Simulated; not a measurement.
**HfTe2 monolayer (2H): modes against uniaxial strain along a, the zigzag direction, with the width clamped**

Wanted: the shifts of the zone-centre modes of HfTe2 monolayer (2H) with strain.

Method: DFT LDA, scalar-relativistic, plane waves, PAW; PAW set soft_1.

Most raw output is cut from this account.

## 1. Set-up

The cell holds 3 atoms: 1 Hf and 2 Te. Cell: a = 3.950 Å, b = 3.950 Å, c = 31.000 Å, α = 90.0°, β = 90.0°, γ = 120.0°. Vacuum lies along c. The height across the vacuum is the one that the program set for its solve, not the one typed.

## 2. Bringing the structure to rest

The cell and atoms are relaxed, since residual forces and stress would shift the frequencies. The program lengthens the typed cell of 20.0 Å along the normal to 31.0 Å, as its cut-off of the electrostatics needs, and moves no atom.

Contents of input.yaml:

```yaml
crystal:
  lattice:
    - [3.95, 0.0, 0.0]
    - [-1.975, 3.4208, 0.0]
    - [0.0, 0.0, 20.0]
  atoms:
    - { symbol: Hf, position: [0.333333, 0.666667, 0.5] }
    - { symbol: Te, position: [0.666667, 0.333333, 0.59] }
    - { symbol: Te, position: [0.666667, 0.333333, 0.41] }
  periodic: [true, true, false]
kpoints:
  mp_grid: { grid: [12, 12, 1] }
hamiltonian:
  xc: lda
  pseudopotentials: { kind: paw, paw: { folder: soft_1 }, xc_functional: pbe }
scf:
  occupations: { method: gaussian, width: 0.02 }
output:
  forces: true
  stress: true
  eigenvalues: true
  write_density: true
  write_potential: true
  elf: true
  volumetric_format: npy
relax:
  adjacent_minimum: "off"
  f_tol: 0.005
  max_steps: 80
  cell: { stress_2d_tol: 0.02 }
```

Command:

```console
dft run input.yaml --threads 4 --pin off --max-ram 16384MiB --backend cpu --events-out ev --progress --plain --runs-dir out
```

Run time: 38 s. Hardware: 4 threads of Arm Neoverse V2, shared host; peak memory 0.79 GiB.

Relaxation path:

| step | energy less that of the first step (eV) | largest force component (eV/Å) | volume (Å³) |
| --- | --- | --- | --- |
| 1 | 0.0000 | 0.1133 | 418.88 |
| 2 | -0.0996 | 0.0826 | 389.08 |
| 3 | -0.0933 | 0.2954 | 388.19 |
| 4 | -0.1003 | 0.0024 | 388.06 |
| 5* | -0.0987 | 0.0020 | 388.06 |

Relaxation steps marked * repeat the geometry before them on a plane-wave basis chosen anew for their cell, so energy and pressure can jump there. Relaxation step 3 was tried and not accepted.

Forces are held to the 12 operations that the run works with; a distortion that breaks them can't arise in this run.

| cell as run | before | after | change |
| --- | --- | --- | --- |
| a (Å) | 3.950 | 3.802 | -3.7 % |
| b (Å) | 3.950 | 3.802 | -3.7 % |

The atoms that moved most (Å, along periodic axes as changes of fractional coordinates times the final cell, across vacuum about the mean position):

| atom | dx | dy | dz | length |
| --- | --- | --- | --- | --- |
| Te2 | 0.000 | 0.000 | 0.030 | 0.030 |
| Te3 | 0.000 | 0.000 | -0.030 | 0.030 |

Final coordinates:

```
Hf Te
1.0
     3.80191    0.00000    0.00000
    -1.90095    3.29255    0.00000
     0.00000    0.00000   31.00000
Hf Te
1 2
Cartesian
  0.0000 2.1950 10.0000
  1.9010 1.0975 11.8305
  1.9010 1.0975 8.1695
```

This step gave:

- gap on the k-mesh: 0.1092 eV
- area per atom: 4.173 Å²

Electrostatic potential energy in the ac plane at fractional y = 0.333, with atoms of Te within 0.2 Å of it. With pseudopotentials it is smooth inside the atoms' cores, unlike the true potential.

Ten even steps from '0' (-27 eV) to '9' (0 eV), each cell a mean:
```
99999999999999
99999999999999
99999999999999
99999999999999
99999999999999
99999999999999
99999999999999
99999999999999
99999999999999
99999999999999
99999999999999
99999999999999
99999999999999
99999999888899
89998620355114
77777753343356
66556777666677
78988510365004
99999876544578
99999999999999
99999999999999
99999999999999
99999999999999
99999999999999
```
Columns run along a (3.8 Å; values clipped at the 3rd and 97th percentile), rows up along c (31.0 Å). Atoms in or near the plane, at fractional coordinates: Te at (0.67, 0.38), Te at (0.67, 0.26).

Valence density in the ac plane at fractional y = 0.333, with atoms of Te within 0.2 Å of it. It is the smooth field of the valence electrons, not physical close to the nuclei.

Values in e/Å³, 24 rows by 14 columns, each cell a mean:
```
 0  0  0  0  0  0  0  0  0  0  0  0  0  0
 0  0  0  0  0  0  0  0  0  0  0  0  0  0
 0  0  0  0  0  0  0  0  0  0  0  0  0  0
 0  0  0  0  0  0  0  0  0  0  0  0  0  0
 0  0  0  0  0  0  0  0  0  0  0  0  0  0
 0  0  0  0  0  0  0  0  0  0  0  0  0  0
 0  0  0  0  0  0  0  0  0  0  0  0  0  0
 0  0  0  0  0  0  0  0  0  0  0  0  0  0
 0  0  0  0  0  0  0  0  0  0  0  0  0  0
 0  0  0  0  0  0  0  0  0  0  0  0  0  0
 0  0  0  0  0  0  0  0  0  0  0  0  0  0
 0  0  0  0  0  0  0  0  0  0  0  0  0  0
 0  0  0  0  0  0  0  0  0  0  0  0  0  0
 0  0  0  0  0  0  0  0  0  0  0  0  0  0
 0  0  0  0  0  0  1  3  6  9  8  4  1  0
 0  0  0  0  0  0  0  1  2  2  2  1  0  0
 0  0  0  0  0  0  0  0  0  0  0  0  0  0
 0  0  0  0  0  0  1  3  7 11  9  4  1  1
 0  0  0  0  0  0  0  0  1  1  1  0  0  0
 0  0  0  0  0  0  0  0  0  0  0  0  0  0
 0  0  0  0  0  0  0  0  0  0  0  0  0  0
 0  0  0  0  0  0  0  0  0  0  0  0  0  0
 0  0  0  0  0  0  0  0  0  0  0  0  0  0
 0  0  0  0  0  0  0  0  0  0  0  0  0  0
```
Columns run along a (3.8 Å), rows up along c (31.0 Å). Atoms in or near the plane, at fractional coordinates: Te at (0.67, 0.38), Te at (0.67, 0.26).

ELF in the ac plane at fractional y = 0.333, with atoms of Te within 0.2 Å of it. It is the smooth field of the valence electrons, not physical close to the nuclei.

Ten even steps from '0' (0.00) to '9' (0.75), each cell a mean:
```
00000000000000
00000000000000
00000000000000
00000000000000
00000000000000
00000000000000
00000000000000
00000000000000
00000000000000
00000000000000
00000000000000
00000000000000
00000011222210
31002589999986
74236874322468
53224676544566
21112455544554
75237863111357
52014799988998
00000134555432
00000000000000
00000000000000
00000000000000
00000000000000
```
Columns run along a (3.8 Å), rows up along c (31.0 Å). Atoms in or near the plane, at fractional coordinates: Te at (0.67, 0.38), Te at (0.67, 0.26).

## 3. Tight relaxation

Phonons need small forces and stress, so the relaxation is finished with tight tolerances on 12×12×1 k points.

input.yaml, the sections that differ from step 2:

```yaml
crystal:
  lattice:
    - [3.8019099727, 0.0, 0.0]
    - [-1.9009549863, 3.2925506192, 0.0]
    - [0.0, 0.0, 31.0]
  atoms:
    - { symbol: Hf, position: [0.3333333333, 0.6666666667, 0.3225806452] }
    - { symbol: Te, position: [0.6666666667, 0.3333333333, 0.3816277005] }
    - { symbol: Te, position: [0.6666666667, 0.3333333333, 0.2635335898] }
  periodic: [true, true, false]
relax:
  adjacent_minimum: "off"
  f_tol: 0.001
  max_steps: 60
  cell: { stress_2d_tol: 0.002 }
# kpoints, hamiltonian, scf, output: as in step 2
```

Run time: 30 s. Hardware: 4 threads; peak memory 0.74 GiB.

Little changed from the start: no atom moved by 0.005 Å and no cell edge by 0.1 %.

Numbers from this step:

* gap on the k-mesh: 0.1095 eV

ELF in the ac plane at fractional y = 0.333, with atoms of Te within 0.2 Å of it. It is the smooth field of the valence electrons, not physical close to the nuclei.

Values, 24 rows by 14 columns, each cell a mean:
```
0.00 0.00 0.00 0.00 0.00 0.00 0.00 0.00 0.00 0.00 0.00 0.00 0.00 0.00
0.00 0.00 0.00 0.00 0.00 0.00 0.00 0.00 0.00 0.00 0.00 0.00 0.00 0.00
0.00 0.00 0.00 0.00 0.00 0.00 0.00 0.00 0.00 0.00 0.00 0.00 0.00 0.00
0.00 0.00 0.00 0.00 0.00 0.00 0.00 0.00 0.00 0.00 0.00 0.00 0.00 0.00
0.00 0.00 0.00 0.00 0.00 0.00 0.00 0.00 0.00 0.00 0.00 0.00 0.00 0.00
0.00 0.00 0.00 0.00 0.00 0.00 0.00 0.00 0.00 0.00 0.00 0.00 0.00 0.00
0.00 0.00 0.00 0.00 0.00 0.00 0.00 0.00 0.00 0.00 0.00 0.00 0.00 0.00
0.00 0.00 0.00 0.00 0.00 0.00 0.00 0.00 0.00 0.00 0.00 0.00 0.00 0.00
0.00 0.00 0.00 0.00 0.00 0.00 0.00 0.00 0.00 0.00 0.00 0.00 0.00 0.00
0.00 0.00 0.00 0.00 0.00 0.00 0.00 0.00 0.00 0.00 0.00 0.00 0.00 0.00
0.00 0.00 0.00 0.00 0.00 0.00 0.00 0.00 0.00 0.00 0.00 0.00 0.00 0.00
0.00 0.00 0.00 0.00 0.00 0.00 0.00 0.00 0.00 0.00 0.00 0.00 0.00 0.00
0.01 0.00 0.00 0.00 0.01 0.03 0.08 0.14 0.18 0.20 0.19 0.16 0.10 0.05
0.25 0.08 0.03 0.05 0.18 0.44 0.61 0.71 0.74 0.75 0.75 0.73 0.66 0.52
0.57 0.33 0.15 0.23 0.50 0.62 0.55 0.38 0.24 0.18 0.20 0.32 0.50 0.60
0.40 0.25 0.17 0.21 0.35 0.50 0.53 0.46 0.38 0.33 0.35 0.43 0.51 0.53
0.22 0.15 0.14 0.15 0.19 0.30 0.39 0.41 0.38 0.36 0.37 0.40 0.41 0.35
0.59 0.38 0.20 0.28 0.53 0.61 0.51 0.30 0.14 0.09 0.11 0.23 0.44 0.58
0.41 0.16 0.05 0.10 0.32 0.59 0.70 0.71 0.68 0.65 0.67 0.70 0.71 0.66
0.05 0.01 0.00 0.01 0.03 0.12 0.23 0.35 0.41 0.43 0.42 0.37 0.27 0.16
0.00 0.00 0.00 0.00 0.00 0.00 0.00 0.01 0.02 0.02 0.02 0.01 0.01 0.00
0.00 0.00 0.00 0.00 0.00 0.00 0.00 0.00 0.00 0.00 0.00 0.00 0.00 0.00
0.00 0.00 0.00 0.00 0.00 0.00 0.00 0.00 0.00 0.00 0.00 0.00 0.00 0.00
0.00 0.00 0.00 0.00 0.00 0.00 0.00 0.00 0.00 0.00 0.00 0.00 0.00 0.00
```
Columns run along a (3.8 Å), rows up along c (31.0 Å). Atoms in or near the plane, at fractional coordinates: Te at (0.67, 0.38), Te at (0.67, 0.26).

Valence density in the ac plane at fractional y = 0.333, with atoms of Te within 0.2 Å of it. It is the smooth field of the valence electrons, not physical close to the nuclei.

Ten steps, logarithmic in the rise over the least value, from '0' (0 e/Å³) to '9' (11 e/Å³), each cell a mean:
```
00000000000000
00000000000000
00000000000000
00000000000000
00000000000000
00000000000000
00000000000000
00000000000000
00000000000000
00000000000000
00000000000000
00000000000000
00000000000000
00000011121110
21112346899753
22222234566533
22222222333222
21112347999753
10000123444321
00000000000000
00000000000000
00000000000000
00000000000000
00000000000000
```
Columns run along a (3.8 Å), rows up along c (31.0 Å). Atoms in or near the plane, at fractional coordinates: Te at (0.67, 0.38), Te at (0.67, 0.26).

Electrostatic potential energy in the ac plane at fractional y = 0.333, with atoms of Te within 0.2 Å of it. With pseudopotentials it is smooth inside the atoms' cores, unlike the true potential.

Ten even steps from '_' (-27 eV) to '@' (0 eV), each cell a mean:
```
@@@@@@@@@@@@@@@@@@@@@@@@@@@@
@@@@@@@@@@@@@@@@@@@@@@@@@@@@
@@@@@@@@@@@@@@@@@@@@@@@@@@@@
@@@@@@@@@@@@@@@@@@@@@@@@@@@@
@@@@@@@@@@@@@@@@@@@@@@@@@@@@
@@@@@@@@@@@@@@@@@@@@@@@@@@@@
@@@@@@@@@@@@@@@@@@@@@@@@@@@@
@@@@@@@@@@@@@@@@@@@@@@@@@@@@
@@@@@@@@@@@@@@@@@@@@@@@@@@@@
@@@@@@@@@@@@@@@@@@@@@@@@@@@@
@@@@@@@@@@@@@@@@@@@@@@@@@@@@
@@@@@@@@@@@@@@@@@@@@@@@@@@@@
@@@@@@@@@@@@@@@@@@@@@@@@@@@@
@@@@@@@@@@@@@@@@%%%%%%%%@@@@
%%@@@@@@%%**::__--++++....==
############++----==----++**
****++++**######********####
##%%@@%%%%++..__--**++____==
@@@@@@@@@@%%##**++====++##%%
@@@@@@@@@@@@@@@@@@@@@@@@@@@@
@@@@@@@@@@@@@@@@@@@@@@@@@@@@
@@@@@@@@@@@@@@@@@@@@@@@@@@@@
@@@@@@@@@@@@@@@@@@@@@@@@@@@@
@@@@@@@@@@@@@@@@@@@@@@@@@@@@
```
Columns run along a (3.8 Å; values clipped at the 3rd and 97th percentile), rows up along c (31.0 Å). Atoms in or near the plane, at fractional coordinates: Te at (0.67, 0.38), Te at (0.67, 0.26).

The largest force component left is 0.0076 meV/Å, within the tolerances set.

## 4. Zone-centre response at rest

The force constants come from the linear response of the density to a displacement.

The modes at rest are the reference of the series.

input.yaml, the sections that differ from step 3:

```yaml
crystal:
  lattice:
    - [3.8019208911, 0.0, 0.0]
    - [-1.9009604455, 3.2925600749, 0.0]
    - [0.0, 0.0, 31.0]
  atoms:
    - { symbol: Hf, position: [0.3333333333, 0.6666666667, 0.3225806452] }
    - { symbol: Te, position: [0.6666666667, 0.3333333333, 0.3816222871] }
    - { symbol: Te, position: [0.6666666667, 0.3333333333, 0.2635390032] }
  periodic: [true, true, false]
output:
  eigenvalues: true
phonons:
  method: dfpt
# kpoints, hamiltonian, scf: as in step 3
# relax: removed
```

Wall time 2 min (4 threads); peak memory 1.9 GiB.

Numbers from this step:

| Quantity | Value |
| --- | --- |
| sum-rule residual before enforcement | 1.47e-4 eV/Å² |
| point group | -6m2 |
| highest optical mode at the zone centre (no LO-TO term) | 183.0 cm⁻¹ |
| lowest optical zone-centre mode | 59.87 cm⁻¹ |

Without the LO-TO term. Patterns of degenerate modes are one choice out of their space. The modes at Γ (shares of kinetic energy by element, %):

| mode | frequency (cm⁻¹) | symmetry | Hf % | Te % |
| --- | --- | --- | --- | --- |
| 1 | 0.0 | acoustic | 41 | 59 |
| 2 | 0.0 | acoustic | 41 | 59 |
| 3 | 0.0 | acoustic | 41 | 59 |
| 4 | 59.9 | E'' | 0 | 100 |
| 5 | 59.9 | E'' | 0 | 100 |
| 6 | 124.2 | E' | 59 | 41 |
| 7 | 124.2 | E' | 59 | 41 |
| 8 | 160.3 | A1' | 0 | 100 |
| 9 | 183.0 | A2'' | 59 | 41 |

Displacements in mode 5 (59.9 cm⁻¹), the largest set to 1:
```
Hf1  0.00  0.00  0.00
Te2 -1.00 -0.33  0.00
Te3  1.00  0.33  0.00
```

Displacements in mode 7 (124.2 cm⁻¹), the largest set to 1:
```
Hf1  0.00  1.00  0.00
Te2  0.00 -0.70  0.00
Te3  0.00 -0.70  0.00
```

Before it was imposed, the acoustic sum rule was missed by 1.5e-4 eV/Å². Small misses are needed for a sound result but don't prove that mesh and cutoff are converged. The lowest optical mode is real, 59.9 cm⁻¹.

## 5. A member of the series: uniaxial strain of +1 % along a, the zigzag direction, with the width clamped

The cell takes a uniaxial strain of +1 % along a, the zigzag direction, with the width clamped. The cell is held, and the atoms relax in it.

input.yaml, the sections that differ from step 4:

```yaml
crystal:
  lattice:
    - [3.8399401, 0.0, 0.0]
    - [-1.91997005, 3.2925600749, 0.0]
    - [0.0, 0.0, 31.0]
  atoms:
    - { symbol: Hf, position: [0.3333333333, 0.6666666667, 0.3225806452] }
    - { symbol: Te, position: [0.6666666667, 0.3333333333, 0.3816222871] }
    - { symbol: Te, position: [0.6666666667, 0.3333333333, 0.2635390032] }
  periodic: [true, true, false]
output:
  forces: true
  stress: true
  eigenvalues: true
relax:
  adjacent_minimum: "off"
  f_tol: 0.001
  max_steps: 60
# kpoints, hamiltonian, scf: as in step 4
# phonons: removed
```

The job ended after 59 s (4 threads; peak memory 0.93 GiB; 3.9 min of CPU time).

The steps of the relaxation:

| step | energy less that of the first step (eV) | largest force component (eV/Å) |
| --- | --- | --- |
| 1 | 0.0000 | 0.0640 |
| 2 | 0.0012 | 0.1488 |
| 3 | -0.0005 | 0.0195 |
| 4 | -0.0006 | 0.0002 |
| 5 | -0.0006 | 0.0002 |

Relaxation step 2 was tried and not accepted.

Forces are held to the 4 operations that the run works with; a distortion that breaks them can't arise in this run.

The relaxed structure:

```
Hf Te
1.0
     3.83994    0.00000    0.00000
    -1.91997    3.29256    0.00000
     0.00000    0.00000   31.00000
Hf Te
1 2
Direct
  0.33244 0.66488 0.32258
  0.66711 0.33423 0.38145
  0.66711 0.33423 0.26371
```

This step gave:

* gap on the k-mesh: 0.1132 eV
* area per atom: 4.214 Å²

The largest force component left is 0.16 meV/Å.

## 6. Modes of this member: uniaxial strain of +1 % along a, the zigzag direction, with the width clamped

The zone-centre modes follow for uniaxial strain of +1 % along a, the zigzag direction, with the width clamped.

input.yaml, the sections that differ from step 5:

```yaml
crystal:
  lattice:
    - [3.8399401, 0.0, 0.0]
    - [-1.91997005, 3.2925600749, 0.0]
    - [0.0, 0.0, 31.0]
  atoms:
    - { symbol: Hf, position: [0.33243998, 0.66487996, 0.3225806452] }
    - { symbol: Te, position: [0.6671133433, 0.3342266866, 0.3814470685] }
    - { symbol: Te, position: [0.6671133433, 0.3342266866, 0.2637142219] }
  periodic: [true, true, false]
output:
  eigenvalues: true
phonons:
  method: dfpt
# kpoints, hamiltonian, scf: as in step 5
# relax: removed
```

It took 2.5 min on 4 threads; peak memory 2 GiB; 9.7 min of CPU time.

This step gave:

| Quantity | Value |
| --- | --- |
| sum-rule residual before enforcement | 2.06e-4 eV/Å² |
| point group | mm2 |
| highest optical mode at the zone centre (no LO-TO term) | 181.2 cm⁻¹ |
| lowest optical zone-centre mode | 57.08 cm⁻¹ |

Without the LO-TO term. Patterns of degenerate modes are one choice out of their space. The modes at Γ (shares of kinetic energy by element, %):

| mode | frequency (cm⁻¹) | symmetry | Hf % | Te % |
| --- | --- | --- | --- | --- |
| 1 | 0.0 | acoustic | 41 | 59 |
| 2 | 0.0 | acoustic | 41 | 59 |
| 3 | 0.0 | acoustic | 41 | 59 |
| 4 | 57.1 | B1 | 0 | 100 |
| 5 | 60.0 | A2 | 0 | 100 |
| 6 | 123.6 | A1 | 59 | 41 |
| 7 | 128.8 | B2 | 59 | 41 |
| 8 | 159.9 | A1 | 0 | 100 |
| 9 | 181.2 | B1 | 59 | 41 |

The lowest optical mode is real, 57.1 cm⁻¹, and the highest lies at 181.2 cm⁻¹.

[end of part 1 of 2]

[Logs are printed without paths, hosts, clocks, repeated set-up lines and the standing remarks that a program may print on its own settings, such as how far it seeks lower states.]

[Hosts, paths, dates, database ids (printed as entryN), source tags and the programs' standing remarks are cut or masked in the printed files.]
